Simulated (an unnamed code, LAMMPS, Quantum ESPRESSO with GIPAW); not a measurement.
# Melt-quench, DFT and GIPAW on a model aluminate glass, part 3 of 3

LAMMPS, the unnamed code and Quantum ESPRESSO with GIPAW; PBE.

So far. Step 3 (Field gradients): Valence density in the ab plane at fractional z = 0.980, with atoms of Al and Sr and O within 0.2 Å of it. It is the smooth field of the valence electrons, not physical close to the nuclei.

### 5. GIPAW: job nmr

Level of this step: DFT, PBE, plane-wave PAW (pslibrary 1.0.0 recipes), scalar-relativistic, GIPAW shieldings (Quantum ESPRESSO with GIPAW).

A weak, long-wave magnetic field induces currents, and the field that they make at each nucleus is its shielding.

File nmr.in:

```
&inputgipaw
  job = 'nmr'
  prefix = 'x'
  tmp_dir = './tmp/'
  restart_mode = 'from_scratch'
  verbosity = 'low'
  q_gipaw = 0.01
  spline_ps = .true.
  conv_threshold = 1.0d-12
  use_nmr_macroscopic_shape = .false.
  pawproj(1) = .true.
  pawproj(2) = .true.
  pawproj(3) = .true.
/
```

Run with:

```sh
> mpirun -np 4 gipaw.x -in nmr.in > nmr.out
```

The log of the run:

```text
[banner, memory and clock lines left out]
[a note of our patched build left out]

     Parallelizing q-star over 1 images

     IMPORTANT: XC functional enforced from input :
     Exchange-correlation= PBE
                           (   1   4   3   4   0   0   0)
     Any further DFT definition will be discarded
     Please, verify this is what you really want

     Check: negative core charge=   -0.000002
[...]
projs nearly linearly dependent: l=0  n1,n2= 1, 2  s=  0.99266918
[...]
alpha_pv=     66.8509 eV

     spline_ps is .false., expect some extrapolation errors

     q-space interpolation up to    60.00 Rydberg

     GIPAW job: nmr
     NMR macroscopic correction: no
[...]
Computing the magnetic susceptibility     isolve=0    ethr=  0.1000E-11
     Starting from scratch
     k-point #    1 of     1      pool #  1

     End of magnetic susceptibility calculation

     f-sum rule (1st term):
          -226.2433          0.2229          0.2296
             0.2182       -226.1416          0.2534
             0.2308          0.2499       -226.1610

     f-sum rule (2nd term):
            -4.4775          0.0074          0.0118
             0.0071         -4.4682         -0.0067
             0.0112         -0.0065         -4.4717

     f-sum rule (should be  -230.6843):
          -230.7208          0.2303          0.2414
             0.2253       -230.6098          0.2467
             0.2420          0.2434       -230.6327

[... susceptibilities left out ...]
     Contributions to the NMR chemical shifts: -------------------------------

     Macroscopic shape contribution in ppm:                    0.00
             0.0000          0.0000          0.0000
             0.0000          0.0000          0.0000
             0.0000          0.0000          0.0000

     Core contribution in ppm:

     Atom  1  Al  pos: (  0.182882  0.240242  0.364692)  core sigma:         766.76
     Atom  2  Al  pos: (  0.720094  0.186215  0.123275)  core sigma:         766.76
     Atom  3  Al  pos: (  0.508361  0.070734  0.423739)  core sigma:         766.76
     Atom  4  Al  pos: (  0.790069  0.909867  0.539344)  core sigma:         766.76
     Atom  5  Al  pos: (  0.399842  0.422202  0.579164)  core sigma:         766.76
[...]
Atom 14  Al  pos: (  0.311543  0.709100  0.906517)  core sigma:         766.76
     Atom 15  Sr  pos: (  0.132789  0.807479  0.268518)  core sigma:        3441.03
     Atom 16  Sr  pos: (  0.344107  0.376373 -0.028334)  core sigma:        3441.03
     Atom 17  Sr  pos: (  0.800171  0.496844  0.491362)  core sigma:        3441.03
     Atom 18  Sr  pos: (  0.605264  0.729473  0.183631)  core sigma:        3441.03
     Atom 19  O   pos: (  0.763318  0.803278  0.958781)  core sigma:         271.07
     Atom 20  O   pos: (  0.944047  0.609893  0.735169)  core sigma:         271.07
     Atom 21  O   pos: (  0.677964  0.084442  0.569060)  core sigma:         271.07
     Atom 22  O   pos: (  0.421809  0.896492  0.403335)  core sigma:         271.07
     Atom 23  O   pos: (  0.335813  0.647153  0.703081)  core sigma:         271.07
[...]
Atom 43  O   pos: (  0.339407  0.657566  0.063200)  core sigma:         271.07

     Bare contribution in ppm:

     Atom  1  Al  pos: (  0.182882  0.240242  0.364692)  bare sigma:         -17.99
[...]
Atom  2  Al  pos: (  0.720094  0.186215  0.123275)  bare sigma:         -18.05
[...]
Atom  3  Al  pos: (  0.508361  0.070734  0.423739)  bare sigma:         -18.21
[...]
Atom  4  Al  pos: (  0.790069  0.909867  0.539344)  bare sigma:         -18.71
[...]
Atom  5  Al  pos: (  0.399842  0.422202  0.579164)  bare sigma:         -18.00
[...]
Atom 14  Al  pos: (  0.311543  0.709100  0.906517)  bare sigma:         -18.78
[...]
Atom 19  O   pos: (  0.763318  0.803278  0.958781)  Total sigma:         154.84
[...]
O      19    anisotropy:     94.65    eta:    0.6016
[...]
Atom 20  O   pos: (  0.944047  0.609893  0.735169)  Total sigma:         178.43
[...]
O      20    anisotropy:    -40.34    eta:    0.4809
[...]
Atom 21  O   pos: (  0.677964  0.084442  0.569060)  Total sigma:         191.95
[...]
O      21    anisotropy:    -34.59    eta:    0.7108
[...]
Atom 22  O   pos: (  0.421809  0.896492  0.403335)  Total sigma:         161.80
[...]
O      22    anisotropy:    -60.17    eta:    0.9460
[...]
Atom 23  O   pos: (  0.335813  0.647153  0.703081)  Total sigma:         177.52
[...]
O      23    anisotropy:     55.91    eta:    0.6246
[...]
Atom 24  O   pos: (  0.839702  0.777337  0.385344)  Total sigma:          84.22
[...]
O      24    anisotropy:    -81.26    eta:    0.8509
[...]
Atom 25  O   pos: (  0.395782  0.251301  0.431936)  Total sigma:         191.26
[...]
O      25    anisotropy:     39.26    eta:    0.3505
[...]
Atom 26  O   pos: (  0.553992  0.363674  0.722405)  Total sigma:         177.77
[...]
O      26    anisotropy:     60.85    eta:    0.9972
[...]
Atom 27  O   pos: (  0.652653  0.109635  0.932827)  Total sigma:         207.03
[...]
O      27    anisotropy:     33.29    eta:    0.9596
[...]
Atom 28  O   pos: (  0.090257  0.416250  0.962516)  Total sigma:         179.93
[...]
O      28    anisotropy:    -65.46    eta:    0.5830
[...]
Atom 29  O   pos: (  0.226923  0.176788  0.160242)  Total sigma:         100.25
[...]
O      29    anisotropy:   -106.15    eta:    0.7464
[...]
Atom 30  O   pos: (  0.608499  0.053556  0.240345)  Total sigma:         185.67
[...]
O      30    anisotropy:     49.86    eta:    0.8827
[...]
Atom 31  O   pos: (  0.194236  0.363763  0.619986)  Total sigma:         155.67
[...]
O      31    anisotropy:     37.72    eta:    0.6803
[...]
Atom 32  O   pos: (  0.943156  0.945534  0.689373)  Total sigma:         196.80
[...]
O      32    anisotropy:    -27.96    eta:    0.7049
[...]
Atom 33  O   pos: (  0.502352  0.570990  0.451115)  Total sigma:         139.25
[...]
O      33    anisotropy:    -54.24    eta:    0.8536
[...]
Atom 34  O   pos: (  0.114784  0.806939  0.942615)  Total sigma:         193.42
[...]
O      34    anisotropy:     14.61    eta:    0.5785
[...]
Atom 35  O   pos: (  0.090329  0.068618  0.459770)  Total sigma:         172.35
[...]
O      35    anisotropy:    -45.40    eta:    0.4072
[...]
Atom 36  O   pos: (  0.205759  0.093962  0.821041)  Total sigma:         179.46
[...]
O      36    anisotropy:     27.59    eta:    0.7940
[...]
Atom 37  O   pos: (  0.627295  0.832202  0.664861)  Total sigma:         185.14
[...]
O      37    anisotropy:     32.99    eta:    0.8150
[...]
Atom 38  O   pos: (  0.745651  0.397228  0.178096)  Total sigma:         182.90
[...]
O      38    anisotropy:     54.48    eta:    0.8019
[...]
Atom 39  O   pos: (  0.903246  0.268701  0.738292)  Total sigma:         202.04
[...]
O      39    anisotropy:    -32.74    eta:    0.7343
[...]
Atom 40  O   pos: (  0.931842  0.162846  0.092897)  Total sigma:         174.95
[...]
O      40    anisotropy:     61.34    eta:    0.1625
[...]
Atom 41  O   pos: (  0.407021  0.899049  0.924130)  Total sigma:         172.84
[...]
O      41    anisotropy:    -42.17    eta:    0.6166
[...]
Atom 42  O   pos: (  0.050533  0.405911  0.304975)  Total sigma:         155.04
[...]
O      42    anisotropy:     80.43    eta:    0.9970
[...]
Atom 43  O   pos: (  0.339407  0.657566  0.063200)  Total sigma:          50.31
[...]
O      43    anisotropy:     95.33    eta:    0.6038
[...]
```

This build of gipaw.x prints that it isn't audited and that its numbers are no references by themselves.

The f-sum rule, a check on cutoff and mesh, is missed by at most 0.075 electrons on its diagonal, or 0.002 an atom. Its off-diagonal terms don't vanish on a single k-point.

### 6. Sites, surroundings and shifts

A spectrum shows classes of sites and no single atoms, so each atom is labelled by its neighbours.

Shifts follow from reference lines fitted to measured solids with this functional and these files. 27Al: δ = (560.1 − σ) / 0.902, zero at aqueous Al3+, fitted to 7 measured sites in Al2O3, Al2PO4(OH)3, Al2SiO5, AlOOH, AlPO4 and Na2Al2B2O7, with a scatter of 4.0 ppm (standard error over the points kept). Those crystals were relaxed in atoms and cell by the unnamed code on the PAW set used for this model (soft_1). The σ that goes into the line is σ_iso plus the shape term of a spherical sample, 8.1 ppm here. Of the shifts, some of 27Al (fitted from 12.6 to 70.3 ppm) lie beyond the fitted range, where the error can exceed the scatter.

The shieldings hold no macroscopic shape term. Neighbours count within bond cut-offs, each next neighbour once, also across a shared edge; Qn counts bridges to any network cation, and angles are those at anions between two network cations; modifiers count anions within a fixed reach (Li 2.6, Na and Ca 3.0, Sr 3.2, Ba 3.4, K 3.45 Å to O), and bonds to H stay out of an anion's mean; (×n) marks like atoms. Qn is a tetrahedron with n bridging anions; a number in brackets is a coordination number. C_Q is for 27Al, 17O and 87Sr.

| atom | surroundings | further | mean bond (Å) | bridge angle (°) | σ_iso (ppm) | span (ppm) | δ_iso (ppm) | C_Q (MHz) | η_Q |
| --- | --- | --- | --- | --- | --- | --- | --- | --- | --- |
| Al1 | Al[4] | next 5 Al (an anion bridges three) | 1.817 | 121 | 498.0 | 73.6 | 59.8 | 6.53 | 0.79 |
| Al2 | Al[4] | next 5 Al (an anion bridges three) (a shared edge) | 1.798 | 112 | 481.6 | 81.0 | 78.0 | -12.78 | 0.22 |
| Al3 | Al[4] | next 6 Al (an anion bridges three) | 1.790 | 132 | 484.1 | 55.9 | 75.3 | 8.97 | 0.32 |
| Al4 | Al[4] | next 6 Al (an anion bridges three) | 1.790 | - | 473.6 | 101.2 | 86.9 | -11.93 | 0.59 |
| Al5 | Al[5] | next 6 Al (an anion bridges three) (a shared edge) | 1.898 | 125 | 505.4 | 86.2 | 51.6 | -9.95 | 0.60 |
| Al6 | Al[4] | next 5 Al (an anion bridges three) (a shared edge) | 1.781 | 115 | 473.6 | 33.7 | 86.9 | 9.25 | 0.74 |
| Al7 | Al[4] | next 7 Al (an anion bridges three) | 1.781 | 116 | 479.1 | 79.1 | 80.8 | -11.83 | 0.23 |
| Al8 | Al[4] | next 4 Al (an anion bridges three) (a shared edge) | 1.802 | 110 | 474.5 | 68.7 | 85.9 | 9.66 | 0.28 |
| Al9 | Al[4] | next 5 Al (an anion bridges three) | 1.770 | 130 | 475.9 | 64.1 | 84.4 | 10.67 | 0.04 |
| Al10 | Al[4] | next 6 Al (an anion bridges three) | 1.787 | 120 | 482.3 | 49.7 | 77.2 | 7.03 | 0.84 |
| Al11 | Al[5] | next 7 Al (an anion bridges three) (a shared edge) | 1.877 | 132 | 502.3 | 125.0 | 55.1 | 9.72 | 0.86 |
| Al12 | Al[4] | next 6 Al (an anion bridges three) | 1.810 | 118 | 490.5 | 126.2 | 68.1 | -15.59 | 0.41 |
| Al13 | Al[4] | next 7 Al (an anion bridges three) | 1.778 | 138 | 480.2 | 41.2 | 79.5 | -5.88 | 0.71 |
| Al14 | Al[4] | next 5 Al (an anion bridges three) (a shared edge) | 1.778 | - | 470.4 | 87.4 | 90.4 | -9.56 | 0.90 |
| Sr15 | Sr[5] | - | 2.677 | - | 2975 | 256 | - | 81.0 | 0.59 |
| Sr16 | Sr[6] | - | 2.599 | - | 2819 | 287 | - | 66.5 | 0.40 |
| Sr17 | Sr[7] | - | 2.676 | - | 2848 | 128 | - | 39.6 | 0.82 |
| Sr18 | Sr[7] | - | 2.682 | - | 2870 | 219 | - | 68.7 | 0.31 |
| O19 | bridging Al-O-Al | near 1 Sr | 1.748 | 116 | 154.8 | - | - | 2.88 | 0.77 |
| O20 | bridging Al-O-Al | near 1 Sr | 1.738 | 125 | 178.4 | - | - | 2.33 | 0.67 |
| O21 | O on 3 (AlAlAl) | - | 1.822 | - | 192.0 | - | - | 3.42 | 0.21 |
| O22 | bridging Al-O-Al | near 2 Sr | 1.802 | 130 | 161.8 | - | - | -2.87 | 0.26 |
| O23 | O on 3 (AlAlAl) | - | 1.914 | - | 177.5 | - | - | 2.74 | 0.81 |
| O24 | non-bridging Al-O | near 3 Sr | 1.729 | - | 84.2 | - | - | -1.64 | 0.57 |
| O25 | O on 3 (AlAlAl) | - | 1.825 | - | 191.3 | - | - | 3.78 | 0.37 |
| O26 | bridging Al-O-Al | near 2 Sr | 1.771 | 138 | 177.8 | - | - | -2.76 | 0.53 |
| O27 | O on 3 (AlAlAl) | near 1 Sr | 1.832 | - | 207.0 | - | - | 2.90 | 0.34 |
| O28 | bridging Al-O-Al | near 1 Sr | 1.755 | 130 | 179.9 | - | - | -2.82 | 0.36 |
| O29 | bridging Al-O-Al | near 1 Sr | 1.786 | 140 | 100.2 | - | - | 2.73 | 0.69 |
| O30 | bridging Al-O-Al | near 1 Sr | 1.731 | 134 | 185.7 | - | - | -2.87 | 0.53 |
| O31 | bridging Al-O-Al | - | 1.779 | 136 | 155.7 | - | - | 2.73 | 0.55 |
| O32 | O on 3 (AlAlAl) | - | 1.832 | - | 196.8 | - | - | 3.07 | 0.34 |
| O33 | bridging Al-O-Al | near 2 Sr | 1.801 | 100 | 139.2 | - | - | -1.72 | 0.71 |
| O34 | O on 3 (AlAlAl) | near 1 Sr | 1.846 | - | 193.4 | - | - | 2.16 | 0.57 |
| O35 | bridging Al-O-Al | near 1 Sr | 1.776 | 113 | 172.4 | - | - | 2.08 | 0.58 |
| O36 | bridging Al-O-Al | near 1 Sr | 1.745 | 124 | 179.5 | - | - | -2.47 | 0.65 |
| O37 | O on 3 (AlAlAl) | - | 1.806 | - | 185.1 | - | - | 3.47 | 0.21 |
| O38 | bridging Al-O-Al | near 2 Sr | 1.822 | 89 | 182.9 | - | - | -1.82 | 0.69 |
| O39 | O on 3 (AlAlAl) | near 1 Sr | 1.834 | - | 202.0 | - | - | 2.86 | 0.64 |
| O40 | O on 3 (AlAlAl) | - | 1.843 | - | 174.9 | - | - | 2.72 | 0.54 |
| O41 | O on 3 (AlAlAl) | - | 1.858 | - | 172.8 | - | - | 2.74 | 0.98 |
| O42 | bridging Al-O-Al | near 1 Sr | 1.800 | 110 | 155.0 | - | - | -2.13 | 0.72 |
| O43 | non-bridging Al-O | near 3 Sr | 1.739 | - | 50.3 | - | - | 2.02 | 0.61 |

Gathered by surroundings (P_Q = |C_Q| (1 + η²/3)^½):

| nucleus | surroundings | atoms | scale | mean (ppm) | range (ppm) | mean P_Q (MHz) |
| --- | --- | --- | --- | --- | --- | --- |
| 27Al | Al[4] | 12 | δ_iso | 79.4 | 59.8 to 90.4 | 10.43 |
| 27Al | Al[5] | 2 | δ_iso | 53.3 | 51.6 to 55.1 | 10.69 |
| 17O | non-bridging Al-O | 2 | σ_iso | 67.3 | 50.3 to 84.2 | 1.94 |
| 17O | bridging Al-O-Al | 13 | σ_iso | 163.3 | 100.2 to 185.7 | 2.62 |
| 17O | O on 3 (AlAlAl) | 10 | σ_iso | 189.3 | 172.8 to 207.0 | 3.12 |
| 87Sr | Sr[6] | 1 | σ_iso | 2819 | - | 68.27 |
| 87Sr | Sr[7] | 2 | σ_iso | 2859 | 2848 to 2870 | 56.80 |
| 87Sr | Sr[5] | 1 | σ_iso | 2975 | - | 85.50 |

### 7. What the settings change

One setting is changed on the same model to see how far the values hang on it.

Mean and r.m.s. change of σ_iso (ppm) by element against the run above.

| run | Al mean | Al r.m.s. | O mean | O r.m.s. | Sr mean | Sr r.m.s. |
| --- | --- | --- | --- | --- | --- | --- |
| LDA | -15.4 | 15.4 | -17.7 | 17.8 | -57.5 | 57.7 |

### 8. What came out

```yaml
non_bridging_anions_per_network_cation: 0.14
27al_al_with_4_neighbours: 12 atoms, mean δ_iso 79.4 ppm, mean P_Q 10.43 MHz
27al_al_with_5_neighbours: 2 atoms, mean δ_iso 53.3 ppm, mean P_Q 10.69 MHz
17o_non_bridging_al_o: 2 atoms, mean σ_iso 67.3 ppm, mean P_Q 1.94 MHz
17o_bridging_al_o_al: 13 atoms, mean σ_iso 163.3 ppm, mean P_Q 2.62 MHz
17o_o_on_3_alalal: 10 atoms, mean σ_iso 189.3 ppm, mean P_Q 3.12 MHz
87sr_sr_with_6_neighbours: 1 atom, mean σ_iso 2819 ppm, mean P_Q 68.27 MHz
87sr_sr_with_7_neighbours: 2 atoms, mean σ_iso 2859 ppm, mean P_Q 56.80 MHz
87sr_sr_with_5_neighbours: 1 atom, mean σ_iso 2975 ppm, mean P_Q 85.50 MHz
```

What this shows: The 43 atoms fall into 8 classes of surroundings; 27Al covers δ_iso 51.6 to 90.4 ppm over Al[4] and Al[5]. Higher coordination shields Al: the mean shift drops by 26 ppm for each further neighbour. Non-bridging oxygens have smaller couplings than bridging ones (mean P_Q 1.9 against 2.6 MHz), as their bonds to the modifiers are more ionic. The cell grew by 5.9 % in volume. With LDA the shieldings of Sr move most, by 57.7 ppm r.m.s. A cell this small, quenched at 20 K/ps, samples local units but gives no reliable shares of them. Strain and the lack of motion tend to raise the couplings of tetrahedral and modifier sites above measured ones. Non-bridging oxygen on aluminium is rare in real glasses unless modifiers are in large excess, and a fast quench makes more of it. In tests on four oxide crystals this set-up gave field gradients 4 to 9 % above those of a second PAW code at oxygen, and 6 % below at Al in corundum. Semilocal functionals place the empty d states of Sr too low, which deshields neighbouring O and F too much. The response used a single k-point, (¼, ¼, ¼). In tests on three oxide cells of about 25 atoms that left errors of 1 to 3.5 ppm on Si and Al, under 1 ppm on B, Li and H and 5 to 12 ppm on O (r.m.s., against a shifted 2×2×2 mesh); other nuclei were not tested. Spans missed by up to 10 ppm on Si and Al and by tens of ppm on O, so none are given for anions.

[Banner, clock, file and message-heading lines were taken out of the pw.x and gipaw.x logs.]

[Logs are printed without paths, hosts, clocks, repeated set-up lines and the standing remarks that a program may print on its own settings, such as how far it seeks lower states.]

[Hosts, paths, dates, database ids (printed as entryN), source tags and the programs' standing remarks are cut or masked in the printed files.]

[Where a shifted k mesh is named, it is that of the shielding runs; field gradients and relaxations by the unnamed code can have run on the unshifted mesh.]

[This study's Quantum ESPRESSO runs used a patched development version (8.0dev).]
